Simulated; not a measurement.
**Simulated STM of Nb(100)-(2x1) missing row**

Wanted: filled- and empty-state images of Nb(100)-(2x1) missing row.

Calculated with an electronic-structure code; plane-wave DFT, PBE, built-in PAW, in the first sound run; inputs show where later runs differ.

This is a report of a sequence of runs, with most program output left out.

### 1. Set-up

The cell holds 9 atoms: 9 Nb. Cell: a = 6.600 Å, b = 3.300 Å, c = 23.600 Å, α = 90.0°, β = 90.0°, γ = 90.0°. Vacuum lies along c.

### 2. Relaxation

The structure is relaxed first, because levels and dipoles at a surface follow the positions of the outer atoms.

Contents of input.yaml:

```yaml
crystal:
  lattice:
    - [6.6, 0.0, 0.0]
    - [0.0, 3.3, 0.0]
    - [0.0, 0.0, 23.6]
  atoms:
    - { symbol: Nb, position: [0.0, 0.0, 0.3601694915] }
    - { symbol: Nb, position: [0.5, 0.0, 0.3601694915] }
    - { symbol: Nb, position: [0.25, 0.5, 0.4300847458] }
    - { symbol: Nb, position: [0.75, 0.5, 0.4300847458] }
    - { symbol: Nb, position: [0.0, 0.0, 0.5] }
    - { symbol: Nb, position: [0.5, 0.0, 0.5] }
    - { symbol: Nb, position: [0.25, 0.5, 0.5699152542] }
    - { symbol: Nb, position: [0.75, 0.5, 0.5699152542] }
    - { symbol: Nb, position: [0.0, 0.0, 0.6398305085] }
kpoints:
  mp_grid: { grid: [4, 8, 1] }
hamiltonian:
  xc: pbe
scf:
  occupations: { method: fermi_dirac, width: 0.1 }
  convergence: { dr2_threshold: 1.0e-08 }
efield:
  axis: 3
  dipole_correction: true
  ramp_position: 0.97
  ramp_width: 0.06
relax:
  f_tol: 0.015
  max_steps: 90
  constraints: [{ sites: [0, 1, 2, 3] }]
output:
  write_potential: true
  write_density: true
  volumetric_format: npy
```

On the command line:

```sh
> dft run input.yaml --threads 2 --pin off --max-ram 3072MiB --backend cpu --events-out ev --progress --plain --runs-dir out
```

Elapsed: 4.5 min, on 2 threads of Arm Neoverse N1, shared host; peak memory 0.93 GiB.

Step by step:

| step | energy less that of the first step (eV) | largest force component (eV/Å) |
| --- | --- | --- |
| 1 | 0.0000 | 2.0752 |
| 2 | -0.3709 | 0.3604 |
| 3 | -0.3575 | 0.3765 |
| 4 | -0.3936 | 0.0780 |
| 5 | -0.3942 | 0.0280 |
| 6 | -0.3943 | 0.0127 |

Relaxation step 3 was tried and not accepted.

The run keeps the 4 symmetry operations that it works with, so distortions that break them were not tested.

The atoms that moved most (Å):

| atom | dx | dy | dz | length |
| --- | --- | --- | --- | --- |
| Nb9 | 0.000 | 0.000 | -0.291 | 0.291 |
| Nb5 | 0.000 | 0.000 | -0.072 | 0.072 |
| Nb7 | -0.049 | 0.000 | 0.012 | 0.050 |
| Nb8 | 0.049 | 0.000 | 0.012 | 0.050 |
| Nb6 | 0.000 | 0.000 | -0.011 | 0.011 |

Final coordinates:

```cif
data_structure
_symmetry_space_group_name_H-M 'P 1'
_symmetry_Int_Tables_number 1
_cell_length_a 6.6000
_cell_length_b 3.3000
_cell_length_c 23.6000
_cell_angle_alpha 90.000
_cell_angle_beta 90.000
_cell_angle_gamma 90.000
_cell_volume 514.01
loop_
_atom_site_label
_atom_site_type_symbol
_atom_site_fract_x
_atom_site_fract_y
_atom_site_fract_z
_atom_site_occupancy
Nb1 Nb 0.00000 0.00000 0.36017 1
Nb2 Nb 0.50000 0.00000 0.36017 1
Nb3 Nb 0.25000 0.50000 0.43008 1
Nb4 Nb 0.75000 0.50000 0.43008 1
Nb5 Nb 0.00000 0.00000 0.49696 1
Nb6 Nb 0.50000 0.00000 0.49955 1
Nb7 Nb 0.24263 0.50000 0.57042 1
Nb8 Nb 0.75737 0.50000 0.57042 1
Nb9 Nb 0.00000 0.00000 0.62749 1
```

This step gave:

| Property | Result |
| --- | --- |
| energy at zero smearing | -40963.6240 eV |
| work function, upper face | 3.577 eV |
| work function, lower face | 3.718 eV |
| dipole along the normal | 0.01702 e·Å |
| step between the vacuum levels | -0.1414 eV |

The relaxation took 6 steps and lowered the energy by 0.39 eV; the largest force on the free atoms ends at 0.013 eV/Å.

The work function of the upper face is 3.58 eV.

### 3. Images and spectra

This step: plane-wave DFT, PBE, built-in PAW; Tersoff-Hamann images.

In the Tersoff-Hamann model the current follows the density of the states between the Fermi level and the bias, at the tip's place. That density is a faint tail, so the mesh is dense, empty bands are added and converged tightly, and narrow windows give the spectrum.

Contents of input.yaml:

```yaml
crystal:
  lattice:
    - [6.6, 0.0, 0.0]
    - [0.0, 3.3, 0.0]
    - [0.0, 0.0, 23.6]
  atoms:
    - { symbol: Nb, position: [0.0, 0.0, 0.3601694915] }
    - { symbol: Nb, position: [0.5, 0.0, 0.3601694915] }
    - { symbol: Nb, position: [0.25, 0.5, 0.4300847458] }
    - { symbol: Nb, position: [0.75, 0.5, 0.4300847458] }
    - { symbol: Nb, position: [0.0, 0.0, 0.4969611227] }
    - { symbol: Nb, position: [0.5, 0.0, 0.4995465248] }
    - { symbol: Nb, position: [0.2426331025, 0.5, 0.5704240289] }
    - { symbol: Nb, position: [0.7573668975, 0.5, 0.5704240289] }
    - { symbol: Nb, position: [0.0, 0.0, 0.6274865278] }
kpoints:
  mp_grid: { grid: [10, 18, 1] }
hamiltonian:
  xc: pbe
scf:
  occupations: { method: fermi_dirac, width: 0.05 }
  convergence: { dr2_threshold: 1.0e-09 }
  n_extra_bands: 20
efield:
  axis: 3
  dipole_correction: true
  ramp_position: 0.97
  ramp_width: 0.06
output:
  band_densities:
    - { e_range: [-0.05, 0] }
    - { e_range: [-0.4, 0] }
    - { e_range: [-1.2, 0] }
    - { e_range: [0, 0.05] }
    - { e_range: [0, 0.4] }
    - { e_range: [0, 1.2] }
    - { e_range: [-2.0, -1.8] }
    - { e_range: [-1.8, -1.6] }
    - { e_range: [-1.6, -1.4] }
    - { e_range: [-1.4, -1.2] }
    - { e_range: [-1.2, -1.0] }
    - { e_range: [-1.0, -0.8] }
    - { e_range: [-0.8, -0.6] }
    - { e_range: [-0.6, -0.4] }
    - { e_range: [-0.4, -0.2] }
    - { e_range: [-0.2, 0.0] }
    - { e_range: [0.0, 0.2] }
    - { e_range: [0.2, 0.4] }
    - { e_range: [0.4, 0.6] }
    - { e_range: [0.6, 0.8] }
    - { e_range: [0.8, 1.0] }
    - { e_range: [1.0, 1.2] }
    - { e_range: [1.2, 1.4] }
    - { e_range: [1.4, 1.6] }
    - { e_range: [1.6, 1.8] }
    - { e_range: [1.8, 2.0] }
  band_residual_tolerance: 0.0001
  dos: { projected: true, e_range: [-5, 4] }
  write_potential: true
  write_density: true
  volumetric_format: npy
```

Wall time 7.7 min (2 threads); peak memory 2.5 GiB; 14 min of CPU time.

This step gave:

```yaml
energy_at_zero_smearing: -40963.6341 eV
work_function_upper_face: 3.552 eV
work_function_lower_face: 3.706 eV
dipole_along_the_normal: 0.01849 e·Å
decay_constant_at_minus_0p05_v: 0.9832 Å⁻¹
decay_constant_at_minus_0p4_v: 1.014 Å⁻¹
decay_constant_at_minus_1p2_v: 1.050 Å⁻¹
decay_constant_at_plus_0p05_v: 1.035 Å⁻¹
decay_constant_at_plus_0p4_v: 0.9304 Å⁻¹
decay_constant_at_plus_1p2_v: 0.8793 Å⁻¹
step_between_the_vacuum_levels: -0.1536 eV
```

Tip height over the top atom over a1 and a2. Constant current at the density 3.945e-06 e/Å^3, sample bias +0.05 V.

Values in Å, 12 rows by 16 columns, each cell a mean:
```
4.28 4.25 4.17 4.04 3.86 3.60 3.32 3.01 2.95 3.21 3.50 3.78 3.98 4.13 4.23 4.27
4.29 4.26 4.18 4.05 3.87 3.62 3.33 3.02 2.97 3.22 3.52 3.79 4.00 4.14 4.24 4.28
4.31 4.28 4.20 4.07 3.89 3.64 3.36 3.05 2.99 3.25 3.54 3.81 4.02 4.16 4.26 4.30
4.33 4.30 4.22 4.09 3.91 3.67 3.38 3.07 3.02 3.27 3.57 3.84 4.04 4.18 4.28 4.32
4.34 4.31 4.23 4.11 3.93 3.68 3.40 3.09 3.03 3.29 3.58 3.85 4.05 4.19 4.29 4.33
4.35 4.32 4.24 4.12 3.94 3.69 3.41 3.10 3.04 3.30 3.59 3.86 4.06 4.20 4.30 4.34
4.34 4.32 4.24 4.11 3.93 3.69 3.41 3.09 3.04 3.30 3.59 3.86 4.06 4.20 4.30 4.34
4.33 4.31 4.23 4.10 3.92 3.68 3.39 3.08 3.03 3.28 3.58 3.85 4.05 4.19 4.29 4.33
4.32 4.29 4.21 4.09 3.90 3.65 3.37 3.06 3.01 3.26 3.55 3.83 4.03 4.17 4.27 4.31
4.30 4.27 4.19 4.06 3.88 3.63 3.35 3.04 2.98 3.24 3.53 3.80 4.01 4.15 4.25 4.29
4.28 4.26 4.17 4.05 3.86 3.61 3.32 3.01 2.96 3.21 3.51 3.78 3.99 4.13 4.23 4.28
4.28 4.25 4.16 4.04 3.85 3.60 3.31 3.00 2.95 3.20 3.50 3.77 3.98 4.12 4.23 4.27
```
Columns: a1 from 0 to 0.978; rows upwards: a2 from 0 to 0.958.

Tip height over the top atom over a1 and a2. Constant current at the density 2.527e-04 e/Å^3, sample bias +1.2 V.

Values in Å, 12 rows by 16 columns, each cell a mean:
```
4.27 4.25 4.17 4.07 3.92 3.73 3.55 3.39 3.36 3.49 3.66 3.86 4.02 4.14 4.23 4.27
4.28 4.25 4.18 4.07 3.92 3.74 3.56 3.40 3.37 3.49 3.67 3.86 4.03 4.14 4.23 4.27
4.28 4.26 4.19 4.08 3.93 3.75 3.57 3.41 3.39 3.51 3.68 3.87 4.03 4.15 4.24 4.28
4.29 4.26 4.19 4.09 3.94 3.76 3.58 3.42 3.40 3.52 3.69 3.88 4.04 4.16 4.25 4.28
4.29 4.27 4.20 4.09 3.95 3.76 3.59 3.44 3.41 3.53 3.70 3.89 4.05 4.16 4.25 4.29
4.30 4.27 4.20 4.10 3.95 3.77 3.59 3.44 3.42 3.53 3.70 3.89 4.05 4.17 4.25 4.29
4.30 4.27 4.20 4.10 3.95 3.77 3.59 3.44 3.42 3.53 3.70 3.89 4.05 4.17 4.25 4.29
4.29 4.27 4.19 4.09 3.94 3.76 3.58 3.43 3.41 3.53 3.69 3.88 4.04 4.16 4.25 4.29
4.29 4.26 4.19 4.08 3.94 3.75 3.57 3.42 3.39 3.51 3.68 3.88 4.04 4.16 4.24 4.28
4.28 4.25 4.18 4.08 3.93 3.74 3.56 3.40 3.38 3.50 3.67 3.87 4.03 4.15 4.24 4.27
4.27 4.25 4.18 4.07 3.92 3.73 3.55 3.39 3.37 3.49 3.67 3.86 4.02 4.14 4.23 4.27
4.27 4.25 4.17 4.07 3.92 3.73 3.55 3.38 3.36 3.49 3.66 3.86 4.02 4.14 4.23 4.26
```
Columns: a1 from 0 to 0.978; rows upwards: a2 from 0 to 0.958.

Tip height over the top atom over a1 and a2. Constant current at the density 3.360e-05 e/Å^3, sample bias -0.4 V.

Values in Å, 12 rows by 16 columns, each cell a mean:
```
4.30 4.27 4.19 4.07 3.89 3.65 3.39 3.12 3.07 3.29 3.56 3.81 4.01 4.15 4.25 4.29
4.30 4.27 4.19 4.07 3.89 3.66 3.40 3.12 3.07 3.30 3.56 3.82 4.02 4.15 4.25 4.30
4.31 4.28 4.20 4.08 3.90 3.66 3.40 3.13 3.08 3.31 3.57 3.83 4.02 4.16 4.26 4.30
4.32 4.29 4.21 4.09 3.91 3.67 3.41 3.14 3.09 3.31 3.58 3.84 4.03 4.17 4.27 4.31
4.32 4.30 4.22 4.10 3.92 3.68 3.42 3.15 3.10 3.32 3.59 3.84 4.04 4.18 4.28 4.32
4.33 4.30 4.22 4.10 3.92 3.68 3.42 3.15 3.10 3.33 3.59 3.85 4.04 4.18 4.28 4.32
4.33 4.30 4.22 4.10 3.92 3.68 3.42 3.15 3.10 3.32 3.59 3.85 4.04 4.18 4.28 4.32
4.32 4.29 4.21 4.09 3.92 3.68 3.42 3.14 3.10 3.32 3.58 3.84 4.04 4.17 4.27 4.31
4.31 4.29 4.20 4.08 3.91 3.67 3.41 3.14 3.09 3.31 3.58 3.83 4.03 4.17 4.27 4.31
4.30 4.28 4.20 4.08 3.90 3.66 3.40 3.13 3.08 3.30 3.57 3.82 4.02 4.16 4.26 4.30
4.30 4.27 4.19 4.07 3.89 3.65 3.39 3.12 3.07 3.29 3.56 3.82 4.01 4.15 4.25 4.29
4.29 4.27 4.19 4.07 3.89 3.65 3.39 3.11 3.07 3.29 3.56 3.81 4.01 4.15 4.25 4.29
```
Columns: a1 from 0 to 0.978; rows upwards: a2 from 0 to 0.958.

Tip height over the top atom over a1 and a2. Constant current at the density 4.875e-05 e/Å^3, sample bias -1.2 V.

Values in Å, 12 rows by 16 columns, each cell a mean:
```
4.24 4.22 4.16 4.06 3.92 3.75 3.58 3.43 3.41 3.53 3.69 3.87 4.02 4.12 4.20 4.24
4.25 4.23 4.16 4.06 3.93 3.75 3.59 3.44 3.41 3.53 3.69 3.87 4.02 4.13 4.21 4.25
4.26 4.24 4.17 4.07 3.93 3.76 3.59 3.44 3.42 3.53 3.70 3.88 4.03 4.14 4.22 4.25
4.27 4.24 4.18 4.08 3.94 3.77 3.60 3.45 3.42 3.54 3.70 3.89 4.04 4.15 4.23 4.26
4.27 4.25 4.18 4.09 3.95 3.77 3.60 3.45 3.43 3.54 3.71 3.89 4.04 4.15 4.23 4.27
4.28 4.25 4.19 4.09 3.95 3.77 3.60 3.45 3.43 3.55 3.71 3.89 4.04 4.16 4.24 4.27
4.28 4.25 4.19 4.09 3.95 3.77 3.60 3.45 3.43 3.55 3.71 3.89 4.04 4.15 4.24 4.27
4.27 4.25 4.18 4.08 3.94 3.77 3.60 3.45 3.43 3.54 3.71 3.89 4.04 4.15 4.23 4.27
4.26 4.24 4.17 4.08 3.94 3.76 3.59 3.44 3.42 3.54 3.70 3.88 4.03 4.14 4.22 4.26
4.25 4.23 4.17 4.07 3.93 3.76 3.59 3.44 3.42 3.53 3.69 3.87 4.02 4.13 4.21 4.25
4.25 4.22 4.16 4.06 3.92 3.75 3.58 3.43 3.41 3.53 3.69 3.87 4.02 4.13 4.21 4.24
4.24 4.22 4.15 4.06 3.92 3.75 3.58 3.43 3.41 3.52 3.69 3.87 4.01 4.12 4.20 4.24
```
Columns: a1 from 0 to 0.978; rows upwards: a2 from 0 to 0.958.

Density over a1 and a2. Constant height 4 Å over the top atom, sample bias +0.4 V.

Values in units of 1e-4 e/Å³, 12 rows by 16 columns, each cell a mean:
```
1.1 1.0 0.9 0.7 0.5 0.4 0.3 0.2 0.2 0.3 0.3 0.5 0.6 0.8 1.0 1.1
1.1 1.1 0.9 0.7 0.5 0.4 0.3 0.2 0.2 0.3 0.3 0.5 0.6 0.8 1.0 1.1
1.1 1.1 0.9 0.7 0.5 0.4 0.3 0.2 0.2 0.3 0.3 0.5 0.7 0.8 1.0 1.1
1.1 1.1 0.9 0.7 0.5 0.4 0.3 0.2 0.2 0.3 0.4 0.5 0.7 0.8 1.0 1.1
1.1 1.1 0.9 0.7 0.5 0.4 0.3 0.2 0.2 0.3 0.4 0.5 0.7 0.9 1.0 1.1
1.1 1.1 0.9 0.7 0.6 0.4 0.3 0.2 0.2 0.3 0.4 0.5 0.7 0.9 1.0 1.1
1.1 1.1 0.9 0.7 0.6 0.4 0.3 0.2 0.2 0.3 0.4 0.5 0.7 0.9 1.0 1.1
1.1 1.1 0.9 0.7 0.5 0.4 0.3 0.2 0.2 0.3 0.4 0.5 0.7 0.9 1.0 1.1
1.1 1.1 0.9 0.7 0.5 0.4 0.3 0.2 0.2 0.3 0.3 0.5 0.7 0.8 1.0 1.1
1.1 1.1 0.9 0.7 0.5 0.4 0.3 0.2 0.2 0.3 0.3 0.5 0.7 0.8 1.0 1.1
1.1 1.0 0.9 0.7 0.5 0.4 0.3 0.2 0.2 0.3 0.3 0.5 0.6 0.8 1.0 1.1
1.1 1.0 0.9 0.7 0.5 0.4 0.3 0.2 0.2 0.3 0.3 0.5 0.6 0.8 1.0 1.1
```
Columns: a1 from 0 to 0.978; rows upwards: a2 from 0 to 0.958.

Local density of states 4 A over the top atom against energy, zero at the Fermi level; values in e/(Å³ eV):

| energy (eV) | mean over the cell | over Nb (atom 9) |
| --- | --- | --- |
| -1.90 | 2.4e-5 | 4.4e-5 |
| -1.70 | 1.5e-5 | 2.3e-5 |
| -1.50 | 9.4e-6 | 9.8e-6 |
| -1.30 | 1.5e-5 | 1.2e-5 |
| -1.10 | 2.3e-5 | 2.2e-5 |
| -0.90 | 1.7e-5 | 1.6e-5 |
| -0.70 | 1.4e-5 | 2.2e-5 |
| -0.50 | 2.3e-5 | 3.9e-5 |
| -0.30 | 8.4e-5 | 1.6e-4 |
| -0.10 | 8.4e-5 | 1.5e-4 |
| -0.03 | 1.2e-4 | 2.3e-4 |
| 0.03 | 7.9e-5 | 1.4e-4 |
| 0.10 | 2.2e-4 | 3.9e-4 |
| 0.30 | 9.7e-5 | 1.6e-4 |
| 0.50 | 9.6e-5 | 1.4e-4 |
| 0.70 | 1.5e-4 | 1.9e-4 |
| 0.90 | 2.2e-4 | 2.9e-4 |
| 1.10 | 4.9e-4 | 9.1e-4 |
| 1.30 | 0.00101 | 0.00195 |
| 1.50 | 0.00130 | 0.00252 |
| 1.70 | 2.9e-4 | 6.2e-4 |
| 1.90 | 5.4e-4 | 0.00117 |

States from -0.05 to 0 eV. Planar mean of the window's density against height over the top atom:

| height over the top atom (Å) | planar mean of the window's density (e/Å³) |
| --- | --- |
| 1.50 | 5.0e-4 |
| 1.75 | 3.5e-4 |
| 2.00 | 2.3e-4 |
| 2.25 | 1.5e-4 |
| 2.50 | 9.8e-5 |
| 2.75 | 6.3e-5 |
| 3.00 | 3.9e-5 |
| 3.25 | 2.5e-5 |
| 3.50 | 1.5e-5 |
| 3.75 | 9.4e-6 |
| 4.00 | 5.8e-6 |
| 4.25 | 3.5e-6 |
| 4.50 | 2.1e-6 |
| 4.75 | 1.3e-6 |
| 5.00 | 7.7e-7 |
| 5.25 | 4.6e-7 |
| 5.50 | 2.8e-7 |
| 5.75 | 1.7e-7 |
| 6.00 | 9.9e-8 |
| 6.25 | 5.9e-8 |
| 6.50 | 3.5e-8 |
| 6.75 | 2.1e-8 |
| 7.00 | 1.2e-8 |

Projected DOS per atom over height of the atomic layer and energy from the Fermi level. Layers: Nb2 Nb2 Nb2 Nb2 Nb from below.

Ten even steps from '_' (0.03 states/eV) to '@' (2.70 states/eV), each cell a mean:
```
--++++++==
--++++++--
##==--==++
++::::::**
==..::::**
++::::==--
@@::--==--
@@----==++
++----==**
##--==++**
++----==**
++++==****
++****####
++++==++++
======--::
==++====--
::++++==--
..====::..
__......__
__________
__________
__________
```
Columns: height of the atomic layer (Å) from 8.5 to 14.8 (not evenly spaced); rows upwards: energy from the Fermi level (eV) from -4.97 to 2.87.

Band density in the ca plane at fractional y = 0.000, with atoms of Nb within 0.2 Å of it.

Ten steps, logarithmic in the rise over the least value, from '0' (0.00 × 1e-2 Å⁻³) to '9' (1.47 × 1e-2 Å⁻³), each cell a mean:
```
00001234567889985335777753456898754321100000
00001234567888864345776753457778754321100000
00001234556676653344544543356666654321000000
00001234456665543333334443445555443211000000
00001234455555443333323444444444432110000000
00011234556655543233433555433333321100000000
00011234567776764335664765433322211000000000
00011234567899985335787875332221110000000000
00011234678899996323688753333221100000000000
00011234678899986334788864333221100000000000
00011234567888875335776775432222110000000000
00011234566665554234543565433333221100000000
00001234555555443233323454434444332110000000
00001234455655443333323444445554433211000000
00001234556666543344444543455655543221000000
00001234566777754345665653456767654321000000
00001234567889975335777753457888754321100000
00001234568889996323677743456898654321100000
```
Columns run along c (16.0 Å, from fractional 0.16 to 0.84 of the cell), rows up along a (6.6 Å). Atoms in or near the plane, at fractional coordinates: Nb at (0.36, 0.00), Nb at (0.36, 0.50), Nb at (0.50, 0.00), Nb at (0.50, 0.50), Nb at (0.63, 0.00).

Band density in the ca plane at fractional y = 0.000, with atoms of Nb within 0.2 Å of it.

Values in units of 1e-2 Å⁻³, 10 rows by 16 columns, each cell a mean:
```
0.0 0.0 0.3 2.6 7.8 6.9 1.9 3.3 3.7 1.0 4.8 6.9 1.0 0.2 0.0 0.0
0.0 0.0 0.3 1.2 2.6 1.9 1.5 2.0 1.9 1.5 3.6 3.2 0.7 0.1 0.0 0.0
0.0 0.0 0.2 0.8 1.3 0.9 0.9 1.3 1.5 1.6 2.1 1.2 0.3 0.1 0.0 0.0
0.0 0.0 0.2 1.2 2.8 2.2 1.1 1.8 2.1 1.7 1.2 0.5 0.1 0.0 0.0 0.0
0.0 0.0 0.3 2.5 7.6 6.1 1.6 4.1 4.8 1.5 0.8 0.3 0.1 0.0 0.0 0.0
0.0 0.0 0.3 2.1 6.5 5.0 1.5 3.8 4.3 1.6 0.9 0.3 0.1 0.0 0.0 0.0
0.0 0.0 0.2 1.0 1.9 1.5 0.9 1.3 1.5 1.7 1.4 0.7 0.2 0.0 0.0 0.0
0.0 0.0 0.2 0.8 1.4 0.9 1.0 1.5 1.6 1.6 2.5 1.6 0.4 0.1 0.0 0.0
0.0 0.0 0.3 1.5 4.0 3.1 1.7 2.5 2.4 1.4 4.2 4.4 0.8 0.1 0.0 0.0
0.0 0.0 0.3 3.0 8.8 8.0 1.9 3.0 3.7 0.8 4.8 7.3 1.0 0.2 0.0 0.0
```
Columns run along c (16.0 Å, from fractional 0.16 to 0.84 of the cell), rows up along a (6.6 Å). Atoms in or near the plane, at fractional coordinates: Nb at (0.36, 0.00), Nb at (0.36, 0.50), Nb at (0.50, 0.00), Nb at (0.50, 0.50), Nb at (0.63, 0.00).

[end of part 1 of 2]

[Logs are printed without paths, hosts, clocks, repeated set-up lines and the standing remarks that a program may print on its own settings, such as how far it seeks lower states.]

[Hosts, paths, dates, database ids (printed as entryN), source tags and the programs' standing remarks are cut or masked in the printed files.]
